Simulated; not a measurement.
# Stretching the Cr chain started as a zigzag, part 3 of 4

Wanted: energy, moment and open channels of the Cr chain started as a zigzag from 12 % compression to 30 % stretch.

DFT PBE, plane waves, PAW; relaxation of a chain's period (the session's first sound run).

So far, conductance of the lead as this run defines it (G₀): step 4 (At a set period, period over the relaxed period 0.88 …) 1.00; step 6 (other starting moments, period over the relaxed period 0.92 …) 1.00.

In doubt: warnings of the run leave room for a lower electronic state, so energies may not be the lowest and differences between runs may mislead.

### 8. At a set period, period over the relaxed period 0.96, k-mesh 1×1×16

This step: DFT PBE, plane waves, PAW; channels and complex bands of a perfect chain.

The period is set to 0.96 times the relaxed one: the two rows can move towards or away from each other, so bond angles take up part of the strain.

The input, input.yaml:

```yaml
crystal:
  lattice:
    - [9.0, 0.0, 0.0]
    - [0.0, 7.5, 0.0]
    - [0.0, 0.0, 5.0812961218]
  atoms:
    - { symbol: Cr, position: [0.4433762241, 0.5, 0.0], spin: 4.17 }
    - { symbol: Cr, position: [0.5566237759, 0.5, 0.5], spin: 4.17 }
magnetization:
  spin_polarized: true
kpoints:
  mp_grid: { grid: [1, 1, 16] }
scf:
  occupations: { method: fermi_dirac, width: 0.05 }
hamiltonian:
  xc: pbe
output:
  transmission:
    e_range: [-2, 2]
    de: 0.035
    kmesh: [1, 1]
    reduced_basis: true
    leads: [[0, 0]]
  stress: true
```

The run is started by

```bash
$ dft run input.yaml --threads 4 --pin off --max-ram 8192MiB --backend cpu --events-out ev --progress --plain --runs-dir out
```

Numbers of over 12 decimals in the logs are rounded to 6 here.

The log of the run:

```text
[...]
Crystal: 2 atoms, lattice volume = 342.987 Å³
Basis set: ecut = 420 eV, 6735 PW (Γ)
Bands: 23, of which v1, the nominal top of the filled ones, is band 14 counted from 1 (13 counted from 0)
Symmetry: 8 space group operations
[...]
k-points: 9 of 16
[...]
Starting moments: Σ|m| = 8.34 μB on 2 of 2 sites
[...]
--- Transmission ---
  basis      : 595 plane waves across, 7 finite elements along
  points     : 1, standing for a mesh of 1 x 1
[...]
crystal 0  : Cr2, at the sites [0, 0], period 5.0813 Å: whole cells are its period
[...]
filled         : 22.2 meV over the level at which it is neutral
    channels       : 1.000000e0 up, 1.000000e0 down
[...]
[key lines of the parts left out:]
SCF converged after 10 iterations
Magnetization: 10.1018 μB (19.0509 up, 8.9491 down)
Free energy (F): -6748.675845 eV
Fermi energy:    -1.869426 eV
P = ⅓ Tr σ = 0.0386 GPa (0.386 kbar)
```

Run time: 50 s. Hardware: 4 threads of Arm Neoverse V2, shared host; peak memory 0.7 GiB; 3 min of CPU time.

At the computed energy nearest the Fermi level there are 1 spin-up and 1 spin-down channels, and the thermal average gives 1.00 G₀.

### 9. At a strained period, period over the relaxed period 1, k-mesh 1×1×16

This step: DFT PBE, plane waves, PAW; relaxation at a fixed period.

The period is set to 1.0 times the relaxed one and the atoms relax within it, as the point of reference.

input.yaml, the sections that differ from step 8:

```yaml
crystal:
  lattice:
    - [9.0, 0.0, 0.0]
    - [0.0, 7.5, 0.0]
    - [0.0, 0.0, 5.2930167935]
  atoms:
    - { symbol: Cr, position: [0.45345501, 0.5, 0.0], spin: 4.19 }
    - { symbol: Cr, position: [0.54654499, 0.5, 0.5], spin: 4.19 }
relax:
  max_steps: 40
# magnetization, kpoints, scf, hamiltonian: as in step 8
# output: removed
```

The log of the run:

```text
[...]
Crystal: 2 atoms, lattice volume = 357.279 Å³
Basis set: ecut = 420 eV, 7003 PW (Γ), exchange–correlation on 128×108×72 points (8 copies of the dense FFT grid, shifted against one another)
Bands: 23, of which v1, the nominal top of the filled ones, is band 14 counted from 1 (13 counted from 0)
Symmetry: 8 space group operations
[...]
k-points: 9 of 16
[...]
--- Forces (eV/Å), atoms counted from 1 ---
  atom   1  Cr    -0.00029660     0.00000000     0.00000000
  atom   2  Cr     0.00029660     0.00000000     0.00000000
  max |Σ_I F_I| component: 0.00e0 eV/Å
--- Relaxed structure (2 steps of the walk, 2 accepted, 0 SCFs on fresh bases) ---
  F+E_penalty+E_count = -6748.69161874 eV   max|allowed force component| = 2.966e-4 eV/Å
  atoms:
    - { symbol: Cr, position: [0.453455, 0.5, 0.0] }
    - { symbol: Cr, position: [0.54654499, 0.5, 0.5] }
[key lines of the parts left out:]
SCF converged after 2 iterations
Magnetization: 10.1301 μB (19.0650 up, 8.9350 down)
Free energy (F): -6748.691619 eV
Fermi energy:    -2.086662 eV
```

It took 3.5 s on 4 threads; peak memory 0.64 GiB.

Hardly anything moved in the relaxation; the energy changed by under 0.2 meV an atom.

### 10. The chain at a fixed length, period over the relaxed period 1, k-mesh 1×1×16

This step: DFT PBE, plane waves, PAW; channels and complex bands of a perfect chain.

The period is set to 1.0 times the relaxed one, as the point of reference.

input.yaml, the sections that differ from step 9:

```yaml
crystal:
  lattice:
    - [9.0, 0.0, 0.0]
    - [0.0, 7.5, 0.0]
    - [0.0, 0.0, 5.2930167935]
  atoms:
    - { symbol: Cr, position: [0.45345501, 0.5, 0.0], spin: 4.2 }
    - { symbol: Cr, position: [0.54654499, 0.5, 0.5], spin: 4.2 }
output:
  transmission:
    e_range: [-2, 2]
    de: 0.035
    kmesh: [1, 1]
    reduced_basis: true
    leads: [[0, 0]]
  stress: true
# magnetization, kpoints, scf, hamiltonian: as in step 9
# relax: removed
```

The log of the run:

```text
[...]
Crystal: 2 atoms, lattice volume = 357.279 Å³
Basis set: ecut = 420 eV, 7003 PW (Γ)
Bands: 23, of which v1, the nominal top of the filled ones, is band 14 counted from 1 (13 counted from 0)
Symmetry: 8 space group operations
[...]
k-points: 9 of 16
[...]
Starting moments: Σ|m| = 8.4 μB on 2 of 2 sites
[...]
--- Transmission ---
  basis      : 595 plane waves across, 7 finite elements along
  points     : 1, standing for a mesh of 1 x 1
[...]
crystal 0  : Cr2, at the sites [0, 0], period 5.2930 Å: whole cells are its period
[...]
filled         : 20.1 meV over the level at which it is neutral
    channels       : 1.000000e0 up, 1.000000e0 down
[...]
[key lines of the parts left out:]
SCF converged after 8 iterations
Magnetization: 10.1301 μB (19.0651 up, 8.9349 down)
Free energy (F): -6748.691679 eV
Fermi energy:    -2.086888 eV
P = ⅓ Tr σ = -0.0706 GPa (-0.706 kbar)
```

The job ended after 45 s (4 threads; peak memory 0.66 GiB; 2.6 min of CPU time).

Open channels of the lead against energy, zero at the Fermi level:

```
energy (eV)  spin up  spin down
     -2.000        1          0
     -1.790        1          0
     -1.615        1          0
     -1.405        2          0
     -1.195        4          1
     -0.985        4          1
     -0.810        5          1
     -0.600        3          1
     -0.390        2          1
     -0.215        2          1
     -0.005        1          1
      0.205        1          1
      0.415        1          1
      0.590        1          1
      0.800        1          1
      1.010        2          1
      1.185        0          1
      1.395        0          1
      1.605        3          1
      1.815        3          3
```

At the computed energy nearest the Fermi level there are 1 spin-up and 1 spin-down channels, and the thermal average gives 1.06 G₀.

### 11. At a strained period, period over the relaxed period 1.04, k-mesh 1×1×15

This step: DFT PBE, plane waves, PAW; relaxation at a fixed period.

The period is set to 1.04 times the relaxed one and the atoms relax within it: the two rows can move towards or away from each other, so bond angles take up part of the strain.

The cell differs from the one that the last finished run ended in (c 5.293 → 5.505 Å).

input.yaml, the sections that differ from step 10:

```yaml
crystal:
  lattice:
    - [9.0, 0.0, 0.0]
    - [0.0, 7.5, 0.0]
    - [0.0, 0.0, 5.5047374653]
  atoms:
    - { symbol: Cr, position: [0.45345501, 0.5, 0.0], spin: 4.19 }
    - { symbol: Cr, position: [0.54654499, 0.5, 0.5], spin: 4.19 }
kpoints:
  mp_grid: { grid: [1, 1, 15] }
relax:
  max_steps: 40
# magnetization, scf, hamiltonian: as in step 10
# output: removed
```

The log of the run:

```text
[...]
Crystal: 2 atoms, lattice volume = 371.570 Å³
Basis set: ecut = 420 eV, 7301 PW (Γ), exchange–correlation on 128×108×80 points (8 copies of the dense FFT grid, shifted against one another)
Bands: 23, of which v1, the nominal top of the filled ones, is band 14 counted from 1 (13 counted from 0)
Symmetry: 8 space group operations
[...]
k-points: 8 of 15
[...]
--- Forces (eV/Å), atoms counted from 1 ---
  atom   1  Cr     0.00682570     0.00000000     0.00000000
  atom   2  Cr    -0.00682570     0.00000000     0.00000000
  max |Σ_I F_I| component: 8.67e-19 eV/Å
--- Relaxed structure (4 steps of the walk, 4 accepted, 0 SCFs on fresh bases) ---
  F+E_penalty+E_count = -6748.67466770 eV   max|allowed force component| = 6.826e-3 eV/Å
  atoms:
    - { symbol: Cr, position: [0.462193, 0.5, 0.0] }
    - { symbol: Cr, position: [0.537807, 0.5, 0.5] }
[key lines of the parts left out:]
SCF converged after 2 iterations
Magnetization: 10.2118 μB (19.1059 up, 8.8941 down)
Free energy (F): -6748.674668 eV
Fermi energy:    -2.233171 eV
```

Elapsed: 6.8 s, on 4 threads; peak memory 0.64 GiB; 25 s of CPU time.

The relaxation ends 5.4 meV an atom lower, with a largest force component of 0.0068 eV/Å.

### 12. At a set period, period over the relaxed period 1.04, k-mesh 1×1×15

This step: DFT PBE, plane waves, PAW; channels and complex bands of a perfect chain.

The period is set to 1.04 times the relaxed one: the two rows can move towards or away from each other, so bond angles take up part of the strain.

input.yaml, the sections that differ from step 11:

```yaml
crystal:
  lattice:
    - [9.0, 0.0, 0.0]
    - [0.0, 7.5, 0.0]
    - [0.0, 0.0, 5.5047374653]
  atoms:
    - { symbol: Cr, position: [0.4621934864, 0.5, 0.0], spin: 4.25 }
    - { symbol: Cr, position: [0.5378065136, 0.5, 0.5], spin: 4.25 }
output:
  transmission:
    e_range: [-2, 2]
    de: 0.035
    kmesh: [1, 1]
    reduced_basis: true
    leads: [[0, 0]]
  stress: true
# magnetization, kpoints, scf, hamiltonian: as in step 11
# relax: removed
```

The log of the run:

```text
[...]
Crystal: 2 atoms, lattice volume = 371.570 Å³
Basis set: ecut = 420 eV, 7301 PW (Γ)
Bands: 23, of which v1, the nominal top of the filled ones, is band 14 counted from 1 (13 counted from 0)
Symmetry: 8 space group operations
[...]
k-points: 8 of 15
[...]
Starting moments: Σ|m| = 8.5 μB on 2 of 2 sites
[...]
--- Transmission ---
  basis      : 595 plane waves across, 7 finite elements along
  points     : 1, standing for a mesh of 1 x 1
[...]
crystal 0  : Cr2, at the sites [0, 0], period 5.5047 Å: whole cells are its period
[...]
filled         : 16.9 meV over the level at which it is neutral
    channels       : 1.000000e0 up, 1.000000e0 down
[...]
[key lines of the parts left out:]
SCF converged after 8 iterations
Magnetization: 10.2120 μB (19.1060 up, 8.8940 down)
Free energy (F): -6748.674693 eV
Fermi energy:    -2.233331 eV
P = ⅓ Tr σ = -0.1899 GPa (-1.899 kbar)
```

The job ended after 43 s (4 threads; peak memory 0.65 GiB; 2.5 min of CPU time).

At the computed energy nearest the Fermi level there are 1 spin-up and 1 spin-down channels, and the thermal average gives 1.22 G₀. The change of length costs 0.019 eV a cell and leaves an absolute moment of 10.21 μB a cell.

### 13. Strain along the wire, period over the relaxed period 1.08, k-mesh 1×1×14

This step: DFT PBE, plane waves, PAW; relaxation at a fixed period.

The period is set to 1.08 times the relaxed one and the atoms relax within it: the two rows can move towards or away from each other, so bond angles take up part of the strain.

The cell differs from the one that the last finished run ended in (c 5.505 → 5.716 Å).

input.yaml, the sections that differ from step 12:

```yaml
crystal:
  lattice:
    - [9.0, 0.0, 0.0]
    - [0.0, 7.5, 0.0]
    - [0.0, 0.0, 5.716458137]
  atoms:
    - { symbol: Cr, position: [0.45345501, 0.5, 0.0], spin: 4.19 }
    - { symbol: Cr, position: [0.54654499, 0.5, 0.5], spin: 4.19 }
kpoints:
  mp_grid: { grid: [1, 1, 14] }
relax:
  max_steps: 40
# magnetization, scf, hamiltonian: as in step 12
# output: removed
```

The log of the run:

```text
[...]
Crystal: 2 atoms, lattice volume = 385.861 Å³
Basis set: ecut = 420 eV, 7549 PW (Γ), exchange–correlation on 128×108×80 points (8 copies of the dense FFT grid, shifted against one another)
Bands: 23, of which v1, the nominal top of the filled ones, is band 14 counted from 1 (13 counted from 0)
Symmetry: 8 space group operations
[...]
k-points: 8 of 14
[...]
--- Forces (eV/Å), atoms counted from 1 ---
  atom   1  Cr     0.00814357     0.00000000     0.00000000
  atom   2  Cr    -0.00814357     0.00000000     0.00000000
  max |Σ_I F_I| component: 0.00e0 eV/Å
--- Relaxed structure (4 steps of the walk, 4 accepted, 0 SCFs on fresh bases) ---
  F+E_penalty+E_count = -6748.62608883 eV   max|allowed force component| = 8.144e-3 eV/Å
  atoms:
    - { symbol: Cr, position: [0.469518, 0.5, 0.0] }
    - { symbol: Cr, position: [0.530482, 0.5, 0.5] }
[key lines of the parts left out:]
SCF converged after 2 iterations
Magnetization: 10.2235 μB (19.1118 up, 8.8882 down)
Free energy (F): -6748.626089 eV
Fermi energy:    -2.383231 eV
```

Elapsed: 7.3 s, on 4 threads; peak memory 0.65 GiB; 27 s of CPU time.

The relaxation ends 16 meV an atom lower, with a largest force component of 0.0081 eV/Å.

### 14. The chain at a fixed length, period over the relaxed period 1.08, k-mesh 1×1×14

This step: DFT PBE, plane waves, PAW; channels and complex bands of a perfect chain.

The period is set to 1.08 times the relaxed one: the two rows can move towards or away from each other, so bond angles take up part of the strain.

input.yaml, the sections that differ from step 13:

```yaml
crystal:
  lattice:
    - [9.0, 0.0, 0.0]
    - [0.0, 7.5, 0.0]
    - [0.0, 0.0, 5.716458137]
  atoms:
    - { symbol: Cr, position: [0.4695184126, 0.5, 0.0], spin: 4.3 }
    - { symbol: Cr, position: [0.5304815874, 0.5, 0.5], spin: 4.3 }
output:
  transmission:
    e_range: [-2, 2]
    de: 0.035
    kmesh: [1, 1]
    reduced_basis: true
    leads: [[0, 0]]
  stress: true
# magnetization, kpoints, scf, hamiltonian: as in step 13
# relax: removed
```

The log of the run:

```text
[...]
Crystal: 2 atoms, lattice volume = 385.861 Å³
Basis set: ecut = 420 eV, 7549 PW (Γ)
Bands: 23, of which v1, the nominal top of the filled ones, is band 14 counted from 1 (13 counted from 0)
Symmetry: 8 space group operations
[...]
k-points: 8 of 14
[...]
Starting moments: Σ|m| = 8.6 μB on 2 of 2 sites
[...]
--- Transmission ---
  basis      : 595 plane waves across, 8 finite elements along
  points     : 1, standing for a mesh of 1 x 1
[...]
crystal 0  : Cr2, at the sites [0, 0], period 5.7165 Å: whole cells are its period
[...]
filled         : 5.1 meV over the level at which it is neutral
    channels       : 2.000000e0 up, 1.000000e0 down
[...]
[key lines of the parts left out:]
SCF converged after 9 iterations
Magnetization: 10.2235 μB (19.1118 up, 8.8882 down)
Free energy (F): -6748.626148 eV
Fermi energy:    -2.383385 eV
P = ⅓ Tr σ = -0.3107 GPa (-3.107 kbar)
```

Wall time 45 s (4 threads); peak memory 0.65 GiB.

At the computed energy nearest the Fermi level there are 2 spin-up and 1 spin-down channels, and the thermal average gives 1.36 G₀. The change of length costs 0.070 eV a cell and leaves an absolute moment of 10.23 μB a cell.

### 15. Strain along the wire, period over the relaxed period 1.13, k-mesh 1×1×14

This step: DFT PBE, plane waves, PAW; relaxation at a fixed period.

The period is set to 1.13 times the relaxed one and the atoms relax within it: the two rows can move towards or away from each other, so bond angles take up part of the strain.

The cell differs from the one that the last finished run ended in (c 5.716 → 5.981 Å).

input.yaml, the sections that differ from step 14:

```yaml
crystal:
  lattice:
    - [9.0, 0.0, 0.0]
    - [0.0, 7.5, 0.0]
    - [0.0, 0.0, 5.9811089767]
  atoms:
    - { symbol: Cr, position: [0.45345501, 0.5, 0.0], spin: 4.19 }
    - { symbol: Cr, position: [0.54654499, 0.5, 0.5], spin: 4.19 }
relax:
  max_steps: 40
# magnetization, kpoints, scf, hamiltonian: as in step 14
# output: removed
```

The log of the run:

```text
[...]
Crystal: 2 atoms, lattice volume = 403.725 Å³
Basis set: ecut = 420 eV, 7841 PW (Γ), exchange–correlation on 128×108×80 points (8 copies of the dense FFT grid, shifted against one another)
Bands: 23, of which v1, the nominal top of the filled ones, is band 14 counted from 1 (13 counted from 0)
Symmetry: 8 space group operations
[...]
k-points: 8 of 14
[...]
--- Forces (eV/Å), atoms counted from 1 ---
  atom   1  Cr     0.00266251     0.00000000     0.00000000
  atom   2  Cr    -0.00266251     0.00000000     0.00000000
  max |Σ_I F_I| component: 4.34e-19 eV/Å
--- Relaxed structure (4 steps of the walk, 4 accepted, 0 SCFs on fresh bases) ---
  F+E_penalty+E_count = -6748.52949129 eV   max|allowed force component| = 2.663e-3 eV/Å
  atoms:
    - { symbol: Cr, position: [0.481118, 0.5, 0.0] }
    - { symbol: Cr, position: [0.518882, 0.5, 0.5] }
[key lines of the parts left out:]
SCF converged after 7 iterations
Magnetization: 10.3106 μB (19.1553 up, 8.8447 down)
Free energy (F): -6748.529491 eV
Fermi energy:    -2.487009 eV
```

Wall time 8.4 s (4 threads); peak memory 0.66 GiB.

The relaxation ends 30 meV an atom lower, with a largest force component of 0.0027 eV/Å.

### 16. The chain at a fixed length, period over the relaxed period 1.13, k-mesh 1×1×14

This step: DFT PBE, plane waves, PAW; channels and complex bands of a perfect chain.

The period is set to 1.13 times the relaxed one: the two rows can move towards or away from each other, so bond angles take up part of the strain.

input.yaml, the sections that differ from step 15:

```yaml
crystal:
  lattice:
    - [9.0, 0.0, 0.0]
    - [0.0, 7.5, 0.0]
    - [0.0, 0.0, 5.9811089767]
  atoms:
    - { symbol: Cr, position: [0.4811177838, 0.5, 0.0], spin: 4.39 }
    - { symbol: Cr, position: [0.5188822162, 0.5, 0.5], spin: 4.39 }
output:
  transmission:
    e_range: [-2, 2]
    de: 0.035
    kmesh: [1, 1]
    reduced_basis: true
    leads: [[0, 0]]
  stress: true
# magnetization, kpoints, scf, hamiltonian: as in step 15
# relax: removed
```

The log of the run:

```text
[...]
Crystal: 2 atoms, lattice volume = 403.725 Å³
Basis set: ecut = 420 eV, 7841 PW (Γ)
Bands: 23, of which v1, the nominal top of the filled ones, is band 14 counted from 1 (13 counted from 0)
Symmetry: 8 space group operations
[...]
k-points: 8 of 14
[...]
Starting moments: Σ|m| = 8.78 μB on 2 of 2 sites
[...]
--- Transmission ---
  basis      : 595 plane waves across, 8 finite elements along
  points     : 1, standing for a mesh of 1 x 1
[...]
crystal 0  : Cr2, at the sites [0, 0], period 5.9811 Å: whole cells are its period
[...]
filled         : 18.5 meV over the level at which it is neutral
    channels       : 2.000000e0 up, 1.000000e0 down
[...]
[key lines of the parts left out:]
SCF converged after 9 iterations
Magnetization: 10.3105 μB (19.1552 up, 8.8448 down)
Free energy (F): -6748.529535 eV
Fermi energy:    -2.487123 eV
P = ⅓ Tr σ = -0.4063 GPa (-4.063 kbar)
```

It took 35 s on 4 threads; peak memory 0.67 GiB.

At the computed energy nearest the Fermi level there are 2 spin-up and 1 spin-down channels, and the thermal average gives 1.40 G₀. The change of length costs 0.169 eV a cell and leaves an absolute moment of 10.31 μB a cell.

For the conductance of the lead as this run defines it, step 14 gave 1.36 G₀; this run, with other starting moments and period over the relaxed period 1.13, gives 1.40 G₀ (+3 %).

[end of part 3 of 4]

[Logs are printed without paths, hosts, clocks, repeated set-up lines and the standing remarks that a program may print on its own settings, such as how far it seeks lower states.]

[Hosts, paths, dates, database ids (printed as entryN), source tags and the programs' standing remarks are cut or masked in the printed files.]
